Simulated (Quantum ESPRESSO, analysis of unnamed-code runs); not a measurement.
# Vibrations at Al_Zn in ZnO (P6_3mc) from displaced atoms (Quantum ESPRESSO)

Aim: the highest vibrational modes at Al_Zn in ZnO (P6_3mc), charge +1, from forces under small displacements. Model: a cell of 72 host atoms with 1 Zn taken out and 1 Al put in.

Method: Quantum ESPRESSO plane-wave DFT, PBE, GBRV 1.5 PBE potentials; relaxation and finite-displacement force constants of a defect supercell, in Quantum ESPRESSO 7.5.

### Step 1. Starting point

The cell holds 72 atoms: 35 Zn, 36 O and 1 Al. Cell: a = 9.843 Å, b = 9.843 Å, c = 10.592 Å, α = 90.0°, β = 90.0°, γ = 120.0°. It derives from ZnO. Nearest the centre at fractional (0.444, 0.556, 0.001): Al34 at 0.02 Å, O48 at 2.00 Å, O16 at 2.01 Å, O35 at 2.01 Å, O40 at 2.01 Å, Zn9 at 3.23 Å, Zn33 at 3.25 Å, Zn41 at 3.25 Å. The cell carries charge +1.

The host's cell was relaxed beforehand at this level; the supercell's shortest repeat is 9.8 Å, and it is sampled at the zone centre.

### Step 2. Relaxation

Harmonic modes want a structure without forces; the start is slightly displaced and has no symmetry.

The input, pw.in:

```
&CONTROL
  calculation = 'relax'
  prefix = 'pwscf'
  outdir = './tmp'
  pseudo_dir = './pseudo'
  tprnfor = .true.
  disk_io = 'low'
  nstep = 90
  forc_conv_thr = 0.00047
  etot_conv_thr = 0.0001
/
&SYSTEM
  ibrav = 0
  nat = 72
  ntyp = 3
  ecutwfc = 45
  ecutrho = 360
  nbnd = 467
  occupations = 'smearing'
  smearing = 'fd'
  degauss = 0.00073499
  tot_charge = 1
  nosym = .true.
/
&ELECTRONS
  conv_thr = 7d-08
  electron_maxstep = 100
  mixing_beta = 0.5
/
&IONS
  ion_dynamics = 'bfgs'
/
ATOMIC_SPECIES
Zn    65.3800 zn_pbe_v1.uspp.F.UPF
O     15.9990 o_pbe_v1.2.uspp.F.UPF
Al    26.9815 al_pbe_v1.uspp.F.UPF
CELL_PARAMETERS angstrom
   9.8427200526    0.0000000000    0.0000000000
  -4.9213600263    8.5240469085    0.0000000000
   0.0000000000    0.0000000000   10.5922942235
ATOMIC_POSITIONS crystal
Zn     0.2198348492    0.1087805990    0.2503783525
Zn     0.1127514217    0.2242213557    0.0008854211
O      0.1095783928    0.2208412237    0.1913302534
[... 1 atom line left out ...]
Zn     0.2221696557    0.1139267076    0.7510173700
[... 2 atom lines left out ...]
O      0.2230100479    0.1110000959    0.9394352291
Zn     0.2235766583    0.4459047626    0.2484033388
Zn     0.1098569372    0.5538297085    0.0004848541
O      0.1091642806    0.5555919661    0.1902162858
[... 1 atom line left out ...]
Zn     0.2193666729    0.4420596452    0.7510483877
[... 2 atom lines left out ...]
O      0.2223109917    0.4445212238    0.9374540739
Zn     0.2216414343    0.7773276559    0.2520923752
[... 3 atom lines left out ...]
Zn     0.2242496524    0.7792571495    0.7498710263
[... 2 atom lines left out ...]
O      0.2215320560    0.7775096613    0.9406131788
[... 1 atom line left out ...]
Zn     0.4414087802    0.2201085872   -0.0010861039
O      0.4456007929    0.2215876509    0.1888948290
[... 5 atom lines left out ...]
Zn     0.5552519718    0.4449109311    0.2500726355
Al     0.4430803536    0.5542862375   -0.0000059809
O      0.4443539653    0.5548862395    0.1904121748
[... 1 atom line left out ...]
Zn     0.5585034277    0.4450564948    0.7493969055
[... 1 atom line left out ...]
O      0.4426049108    0.5538073874    0.6903380791
O      0.5568983986    0.4438724402    0.9408658758
Zn     0.5573453088    0.7756404281    0.2510947468
Zn     0.4430454419    0.8870248879   -0.0007226633
O      0.4448028899    0.8896523714    0.1895171397
[... 1 atom line left out ...]
Zn     0.5572853484    0.7785897072    0.7514211398
[... 1 atom line left out ...]
O      0.4447176720    0.8872714828    0.6897917049
O      0.5573194070    0.7788877894    0.9424626085
[... 9 atom lines left out ...]
Zn     0.7770926734    0.5571537593    0.0026311912
O      0.7736531749    0.5545895634    0.1897205186
[... 3 atom lines left out ...]
O      0.7757801606    0.5545465254    0.6903217406
[... 1 atom line left out ...]
Zn     0.8880049527    0.7786688716    0.2510839775
Zn     0.7806249452    0.8888624944   -0.0011632559
O      0.7774611359    0.8914407643    0.1895050440
[... 1 atom line left out ...]
Zn     0.8898080373    0.7759925892    0.7516741694
[... 2 atom lines left out ...]
O      0.8903963233    0.7797808914    0.9400707202
K_POINTS gamma
```

Command:

```
> OMP_NUM_THREADS=1 mpirun -n 4 pw.x -in pw.in > pw.out
```

Output:

```text
[shortened: banners, details of potentials and solvers, and blank lines are left out]
     gamma-point specific algorithms are used
     one sub-group per band group will be used
     scalapack distributed-memory algorithm (size of sub-group:  2*  2 procs)
     bravais-lattice index     =            0
     lattice parameter (alat)  =      18.6000  a.u.
     unit-cell volume          =    5997.1871 (a.u.)^3
     number of atoms/cell      =           72
     number of atomic types    =            3
     number of electrons       =       918.00
     number of Kohn-Sham states=          467
     kinetic-energy cutoff     =      45.0000  Ry
     charge density cutoff     =     360.0000  Ry
     scf convergence threshold =      7.0E-08
     mixing beta               =       0.5000
     number of iterations used =            8  plain     mixing
     energy convergence thresh.=      1.0E-04
     force convergence thresh. =      4.7E-04
     Exchange-correlation= SLA  PW   PBE  PBE
                           (   1   4   3   4   0   0   0)
     nstep                     =           90
     crystal axes: (cart. coord. in units of alat)
               a(1) = (   1.000000   0.000000   0.000000 )
               a(2) = (  -0.500000   0.866026   0.000000 )
               a(3) = (   0.000000   0.000000   1.076155 )
     PseudoPot. # 1 for Zn read from file:
     zn_pbe_v1.uspp.F.UPF
     Pseudo is Ultrasoft, Zval = 20.0
[...]
PseudoPot. # 2 for O  read from file:
     o_pbe_v1.2.uspp.F.UPF
     Pseudo is Ultrasoft + core correction, Zval =  6.0
[...]
PseudoPot. # 3 for Al read from file:
     al_pbe_v1.uspp.F.UPF
     Pseudo is Ultrasoft + core correction, Zval =  3.0
[...]
atomic species   valence    mass     pseudopotential
     Zn               20.00    65.38000     Zn( 1.00)
     O                 6.00    15.99900     O ( 1.00)
     Al                3.00    26.98150     Al( 1.00)
     No symmetry found
     site n.     atom                  positions (alat units)
         1        Zn     tau(   1) = (   0.1654445   0.0942068   0.2694460  )
         2        Zn     tau(   2) = (   0.0006407   0.1941814   0.0009529  )
         3        O      tau(   3) = (  -0.0008422   0.1912541   0.2059010  )
         4        O      tau(   4) = (   0.1691580   0.0966407   0.4719192  )
[...]
number of k points=     1  Fermi-Dirac smearing, width (Ry)=  0.0007
                       cart. coord. in units 2pi/alat
        k(    1) = (   0.0000000   0.0000000   0.0000000), wk =   2.0000000
     Dense  grid:   345967 G-vectors     FFT dimensions: ( 120, 120, 125)
     Smooth grid:   122344 G-vectors     FFT dimensions: (  80,  80,  90)
     Check: negative core charge=   -0.000002
     starting charge     918.9925, renormalised to     918.0000
     Self-consistent Calculation
     iteration #  1     ecut=    45.00 Ry     beta= 0.50
     total energy              =  -17320.67790010 Ry
     estimated scf accuracy    <      16.53896661 Ry
     iteration #  2     ecut=    45.00 Ry     beta= 0.50
     total energy              =  -17325.45989487 Ry
     estimated scf accuracy    <       7.31576569 Ry
     iteration #  3     ecut=    45.00 Ry     beta= 0.50
     total energy              =  -17326.73879340 Ry
     estimated scf accuracy    <       0.33702201 Ry
[...]
[... 111 further cycles ...]
[...]
estimated scf accuracy    <       0.00000034 Ry
     iteration #  4     ecut=    45.00 Ry     beta= 0.50
     total energy              =  -17326.91728988 Ry
     estimated scf accuracy    <       0.00000002 Ry
     iteration #  5     ecut=    45.00 Ry     beta= 0.50
     total energy              =  -17326.91728989 Ry
     estimated scf accuracy    <          7.6E-09 Ry
     iteration #  6     ecut=    45.00 Ry     beta= 0.50
     End of self-consistent calculation
          k = 0.0000 0.0000 0.0000 ( 15280 PWs)   bands (ev):
  -115.4058-115.4057-115.4056-115.4052-115.4052-115.4045-115.3490-115.3489
  -115.3473-115.3400-115.3396-115.3395-115.2086-115.2053-115.1841-115.1642
  -115.1640-115.1638-115.1634-115.1631-115.1630-115.1595-115.1593-115.1590
  -115.1577-115.1576-115.1574-115.1574-115.1572-115.1571-115.1530-115.1530
  -115.1528-115.1093-115.1083 -69.6227 -69.6226 -69.6222 -69.6218 -69.6216
   -69.6212 -69.5914 -69.5911 -69.5909 -69.5908 -69.5904 -69.5898 -69.5869
   -69.5867 -69.5866 -69.5864 -69.5863 -69.5855 -69.5693 -69.5691 -69.5673
   -69.5549 -69.5542 -69.5539 -69.5320 -69.5315 -69.5313 -69.5309 -69.5301
   -69.5296 -69.5276 -69.5273 -69.5270 -69.5220 -69.5218 -69.5216 -69.4045
[...]
the Fermi energy is     8.4469 ev
!    total energy              =  -17326.91728989 Ry
     estimated scf accuracy    <          6.3E-10 Ry
     smearing contrib. (-TS)   =      -0.00000000 Ry
     internal energy E=F+TS    =  -17326.91728989 Ry
     The total energy is F=E-TS. E is the sum of the following terms:
     one-electron contribution =  -14478.13497843 Ry
     hartree contribution      =    7607.69146257 Ry
     xc contribution           =   -1746.72797168 Ry
     ewald contribution        =   -8709.74580235 Ry
     convergence has been achieved in   6 iterations
     Forces acting on atoms (cartesian axes, Ry/au):
     atom    1 type  1   force =     0.00008330   -0.00017853    0.00011666
     atom    2 type  1   force =     0.00003342    0.00011259   -0.00002375
     atom    3 type  2   force =     0.00015565    0.00010528    0.00005461
     atom    4 type  2   force =     0.00018071   -0.00042080    0.00017599
[...]
Total force =     0.001962     Total SCF correction =     0.000107
     Energy error            =      1.0E-05 Ry
     Gradient error          =      4.9E-04 Ry/Bohr
     number of scf cycles    =  17
     number of bfgs steps    =  16
     energy             old  =  -17326.9172796645 Ry
     energy             new  =  -17326.9172898898 Ry
     CASE: energy            _new < energy            _old
     new trust radius        =       0.0014937279 bohr
     new conv_thr            =       0.0000000007 Ry
ATOMIC_POSITIONS (crystal)
Zn               0.2215282718        0.1105150598        0.2516973913
Zn               0.1107349928        0.2203279240        0.0012447920
O                0.1112712778        0.2226901028        0.1892534501
O                0.2224125574        0.1120325644        0.4405715351
[...]
Check: negative core charge=   -0.000002
     Self-consistent Calculation
     iteration #  1     ecut=    45.00 Ry     beta= 0.50
     total energy              =  -17326.91729529 Ry
     estimated scf accuracy    <       0.00000316 Ry
     iteration #  2     ecut=    45.00 Ry     beta= 0.50
     total energy              =  -17326.91729567 Ry
     estimated scf accuracy    <       0.00000061 Ry
     iteration #  3     ecut=    45.00 Ry     beta= 0.50
     total energy              =  -17326.91729579 Ry
     estimated scf accuracy    <       0.00000020 Ry
     iteration #  4     ecut=    45.00 Ry     beta= 0.50
     total energy              =  -17326.91729583 Ry
     estimated scf accuracy    <       0.00000002 Ry
     iteration #  5     ecut=    45.00 Ry     beta= 0.50
     total energy              =  -17326.91729583 Ry
     estimated scf accuracy    <          4.6E-09 Ry
     iteration #  6     ecut=    45.00 Ry     beta= 0.50
     End of self-consistent calculation
          k = 0.0000 0.0000 0.0000 ( 15280 PWs)   bands (ev):
  -115.4047-115.4045-115.4044-115.4044-115.4043-115.4039-115.3474-115.3471
  -115.3462-115.3390-115.3389-115.3389-115.2091-115.2069-115.1852-115.1645
  -115.1644-115.1640-115.1639-115.1637-115.1636-115.1598-115.1597-115.1596
  -115.1588-115.1584-115.1583-115.1582-115.1580-115.1580-115.1532-115.1528
  -115.1527-115.1091-115.1083 -69.6217 -69.6214 -69.6213 -69.6209 -69.6208
   -69.6206 -69.5903 -69.5900 -69.5900 -69.5897 -69.5896 -69.5892 -69.5858
   -69.5857 -69.5855 -69.5855 -69.5853 -69.5849 -69.5677 -69.5674 -69.5663
   -69.5540 -69.5535 -69.5533 -69.5303 -69.5298 -69.5297 -69.5291 -69.5289
   -69.5285 -69.5266 -69.5265 -69.5265 -69.5212 -69.5211 -69.5209 -69.4049
[...]
the Fermi energy is     8.4471 ev
!    total energy              =  -17326.91729583 Ry
     estimated scf accuracy    <          3.7E-10 Ry
     smearing contrib. (-TS)   =      -0.00000000 Ry
     internal energy E=F+TS    =  -17326.91729583 Ry
     The total energy is F=E-TS. E is the sum of the following terms:
     one-electron contribution =  -14478.37728598 Ry
     hartree contribution      =    7607.81314590 Ry
     xc contribution           =   -1746.72783027 Ry
     ewald contribution        =   -8709.62532549 Ry
     convergence has been achieved in   6 iterations
     Forces acting on atoms (cartesian axes, Ry/au):
     atom    1 type  1   force =     0.00010807    0.00000261   -0.00000251
     atom    2 type  1   force =     0.00005082    0.00013943    0.00002793
     atom    3 type  2   force =     0.00016710    0.00007440    0.00004313
     atom    4 type  2   force =     0.00012359   -0.00023836    0.00016701
[...]
Total force =     0.001400     Total SCF correction =     0.000069
     Energy error            =      5.9E-06 Ry
     Gradient error          =      2.6E-04 Ry/Bohr
     bfgs converged in  18 scf cycles and  17 bfgs steps
     (criteria: energy <  1.0E-04 Ry, force <  4.7E-04 Ry/Bohr)
     End of BFGS Geometry Optimization
     Final energy             =  -17326.9172958326 Ry
Begin final coordinates
ATOMIC_POSITIONS (crystal)
Zn               0.2215282718        0.1105150598        0.2516973913
Zn               0.1107349928        0.2203279240        0.0012447920
O                0.1112712778        0.2226901028        0.1892534501
O                0.2224125574        0.1120325644        0.4405715351
[...]
End final coordinates
   JOB DONE.
```

Elapsed: 20 min, on 4 MPI ranks of Intel Xeon 6975P-C (Granite Rapids), shared host; peak memory 2.4 GiB; 80 min of CPU time.

The steps of the relaxation:

| step | energy less that of the first step (eV) |
| --- | --- |
| 0 | 0.0000 |
| 1 | -0.8708 |
| 2 | -1.4150 |
| 3 | -1.5808 |
| 4 | -1.5988 |
| 5 | -1.6128 |
| 6 | -1.6190 |
| 7 | -1.6217 |
| 8 | -1.6239 |
| 9 | -1.6254 |
| 10 | -1.6263 |
| 11 | -1.6271 |
| 12 | -1.6276 |
| 13 | -1.6280 |
| 14 | -1.6283 |
| 15 | -1.6285 |
| 16 | -1.6286 |
| 17 | -1.6287 |

The atoms that moved most (Å):

| atom | dx | dy | dz | length |
| --- | --- | --- | --- | --- |
| O40 | -0.168 | 0.090 | 0.056 | 0.198 |
| O35 | -0.004 | 0.004 | -0.197 | 0.197 |
| O16 | 0.148 | 0.086 | 0.093 | 0.195 |
| O48 | -0.011 | -0.184 | 0.040 | 0.189 |
| Zn61 | -0.001 | -0.032 | -0.042 | 0.053 |
| O15 | 0.040 | -0.011 | 0.030 | 0.052 |
| O71 | -0.039 | -0.030 | 0.001 | 0.049 |
| Zn41 | -0.028 | 0.028 | -0.014 | 0.042 |

First to last step the energy falls by 1.629 eV; the largest move, 0.20 Å, is that of O40 and 2 other atoms alike.

### Step 3. Displaced atoms

Forces at +u and −u give one row of force constants by a central difference; the threshold is tighter, since small differences of forces are read.

5 atoms, those nearest to the centre (O16, Al34, O35, O40 and O48) are moved by ±0.015 Å along x, y and z, one at a time: 30 runs. The first:

The input, pw.in:

```
&CONTROL
  calculation = 'scf'
  prefix = 'pwscf'
  outdir = './tmp'
  pseudo_dir = './pseudo'
  tprnfor = .true.
  disk_io = 'low'
/
&SYSTEM
  ibrav = 0
  nat = 72
  ntyp = 3
  ecutwfc = 45
  ecutrho = 360
  nbnd = 467
  occupations = 'smearing'
  smearing = 'fd'
  degauss = 0.00073499
  tot_charge = 1
  nosym = .true.
/
&ELECTRONS
  conv_thr = 1d-09
  electron_maxstep = 100
  mixing_beta = 0.5
  startingpot = 'file'
  startingwfc = 'file'
/
ATOMIC_SPECIES
Zn    65.3800 zn_pbe_v1.uspp.F.UPF
O     15.9990 o_pbe_v1.2.uspp.F.UPF
Al    26.9815 al_pbe_v1.uspp.F.UPF
CELL_PARAMETERS angstrom
   9.8427200526    0.0000000000    0.0000000000
  -4.9213600263    8.5240469085    0.0000000000
   0.0000000000    0.0000000000   10.5922942235
ATOMIC_POSITIONS crystal
Zn     0.2215282718    0.1105150598    0.2516973913
Zn     0.1107349928    0.2203279240    0.0012447920
[... 13 atom lines left out ...]
O      0.2439129421    0.4545987278    0.9462209549
[... 17 atom lines left out ...]
Al     0.4442748979    0.5554016827    0.0006914986
O      0.4441609632    0.5553437529    0.1718171799
[... 4 atom lines left out ...]
O      0.5451379173    0.4544280295    0.9461697764
Zn     0.5560935971    0.7789154948    0.2497936510
[... 6 atom lines left out ...]
O      0.5453654129    0.7572577523    0.9462571184
[... 23 atom lines left out ...]
O      0.8882380233    0.7773716439    0.9391988736
K_POINTS gamma
```

Output:

```text
[shortened: banners, details of potentials and solvers, and blank lines are left out]
[banner, memory and clock lines left out]
     gamma-point specific algorithms are used
     one sub-group per band group will be used
     bravais-lattice index     =            0
     lattice parameter (alat)  =      18.6000  a.u.
     unit-cell volume          =    5997.1871 (a.u.)^3
     number of atoms/cell      =           72
     number of atomic types    =            3
     number of electrons       =       918.00
     number of Kohn-Sham states=          467
     kinetic-energy cutoff     =      45.0000  Ry
     charge density cutoff     =     360.0000  Ry
     scf convergence threshold =      1.0E-09
     mixing beta               =       0.5000
     number of iterations used =            8  plain     mixing
     Exchange-correlation= SLA  PW   PBE  PBE
                           (   1   4   3   4   0   0   0)
     crystal axes: (cart. coord. in units of alat)
[...]
Smooth grid:   122344 G-vectors     FFT dimensions: (  80,  80,  90)
     Check: negative core charge=   -0.000002
     The initial density is read from file :
     ./tmp/pwscf.save/charge-density
     Self-consistent Calculation
     iteration #  1     ecut=    45.00 Ry     beta= 0.50
     total energy              =  -17326.91310800 Ry
     estimated scf accuracy    <       0.02534016 Ry
     iteration #  2     ecut=    45.00 Ry     beta= 0.50
[...]
total energy              =  -17326.91717570 Ry
     estimated scf accuracy    <          6.9E-09 Ry
     iteration #  9     ecut=    45.00 Ry     beta= 0.50
[...]
k = 0.0000 0.0000 0.0000 ( 15280 PWs)   bands (ev):
[...]
the Fermi energy is     8.4485 ev
!    total energy              =  -17326.91717570 Ry
     estimated scf accuracy    <          7.4E-10 Ry
[...]
convergence has been achieved in   9 iterations
     Forces acting on atoms (cartesian axes, Ry/au):
     atom    1 type  1   force =     0.00016759    0.00004439   -0.00002905
[...]
Total force =     0.010709     Total SCF correction =     0.000151
```

Elapsed: 76 s, on 4 MPI ranks; peak memory 2.1 GiB; 5.1 min of CPU time.

Force on Al34 when it is itself moved (eV/Å):

| move | Fx | Fy | Fz |
| --- | --- | --- | --- |
| −x | 0.3286 | 0.0039 | 0.0099 |
| +x | -0.3365 | 0.0041 | 0.0103 |
| −y | -0.0041 | 0.3227 | 0.0099 |
| +y | -0.0039 | -0.3429 | 0.0103 |
| −z | -0.0041 | -0.0031 | 0.3181 |
| +z | -0.0038 | -0.0030 | -0.3281 |

The 30 runs took 39 min together.

### Step 4. The modes

The force constants among the moved atoms are symmetrised, corrected on the diagonal by the sum over all atoms, weighted by the masses and diagonalised.

Frequencies (cm⁻¹): 250, 253, 253, 336, 340, 340, 397, 398, 433, 435, 435, 612, 635, 635, 635.

The highest, neighbours within 1.3 cm⁻¹ together:

| mode (cm⁻¹) | modes | mostly on | share |
| --- | --- | --- | --- |
| 635 | 3 | Al34 and 4 O | 1.00 |
| 612 | 1 | 4 O atoms | 1.00 |
| 435 | 2 | 4 O atoms | 0.89 |
| 433 | 1 | 4 O atoms | 0.89 |
| 397 | 2 | 4 O atoms | 1.00 |
| 340 | 2 | 4 O atoms | 1.00 |
| 336 | 1 | 3 O atoms | 1.00 |

### Step 5. What came out

```yaml
atoms_displaced: 5
highest_modes: 635 (3 modes), 612, 435 (2 modes), 433 cm⁻¹
highest_mode_lies_on: Al34 and 4 O, share 1.00
```

The highest mode lies at 635 cm⁻¹, with a share of 1.00 on Al34 and 4 O. In the relaxed cell the nearest neighbours of Al34 are O35 at 1.81 Å, O48 at 1.81 Å and O40 at 1.81 Å. The host's spectrum isn't part of this session; modes inside it are discrete here only because the other atoms are held. The runs told in this session's steps took 59 min of wall time together, on 4 MPI ranks. Limits: harmonic modes at zero temperature, one cell at the zone centre, and PBE's own bond lengths, which move frequencies by a few per cent; hydrogen in a bridge or a short hydrogen bond is strongly anharmonic, and modes on the outer displaced atoms depend on the cut.

[Logs are printed without paths, hosts, clocks, repeated set-up lines and the standing remarks that a program may print on its own settings, such as how far it seeks lower states.]

[Hosts, paths, dates, database ids (printed as entryN), source tags and the programs' standing remarks are cut or masked in the printed files.]
